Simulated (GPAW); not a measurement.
Records of electronic-structure calculations.

```xyz
18
Lattice="9.000 0.000 0.000 0.000 9.000 0.000 0.000 0.000 39.100" Properties=species:S:1:pos:R:3 subject="A Ti chain with an Al atom on top of one atom: relaxation, then transmission at several levels" method="GPAW LCAO, PAW setups; Landauer transmission from Green's functions with principal layers (ASE), zero bias (and 2 further levels or steps)" program="GPAW 26.7.0" settings_of_one_run="DZP basis, PBE, grid spacing 0.2 Å, smearing width 0.1 eV, energies (-2, 2, 0.025) eV, broadening 0.0001 eV, 1×1×2 SCF mesh, 10 k-points along the leads, period 11.5 Å, temperature 300 K, bias (0.1, 0.2, 0.5, 1, 1.5, 2) V" cost="7 runs, 2 h in all on 1 thread of Arm Neoverse V2, shared host (the runs of this entry)" notes="The leads kept an estimated spacing and the cell its length, so the junction may be under some tension or compression. The geometry comes from the orbital basis, which tends to overbind, and kept the symmetry of the start, so a structure of lower symmetry may lie lower. The run had no spin polarisation, so a magnetic state, which chains and small molecules with open shells often have, wasn’t tested. The currents use the zero-bias T(E) throughout, which holds only while the bias is small against the distance to the nearest feature." conductance="1.23 G₀" transmission_at_the_fermi_level_mean_of_the_spins="1.25"
Ti    4.500    4.500    1.150
Ti    4.500    4.500    3.450
Ti    4.500    4.500    5.750
Ti    4.500    4.500    8.050
Ti    4.500    4.500   10.350
Ti    4.500    4.500   12.650
Ti    4.500    4.500   14.950
Ti    5.566    4.500   17.396
Ti    4.508    4.500   19.550
Al    7.110    4.500   19.550
Ti    5.566    4.500   21.704
Ti    4.500    4.500   24.150
Ti    4.500    4.500   26.450
Ti    4.500    4.500   28.750
Ti    4.500    4.500   31.050
Ti    4.500    4.500   33.350
Ti    4.500    4.500   35.650
Ti    4.500    4.500   37.950
```

[Logs are printed without paths, hosts, clocks, repeated set-up lines and the standing remarks that a program may print on its own settings, such as how far it seeks lower states.]

[Hosts, paths, dates, database ids (printed as entryN), source tags and the programs' standing remarks are cut or masked in the printed files.]
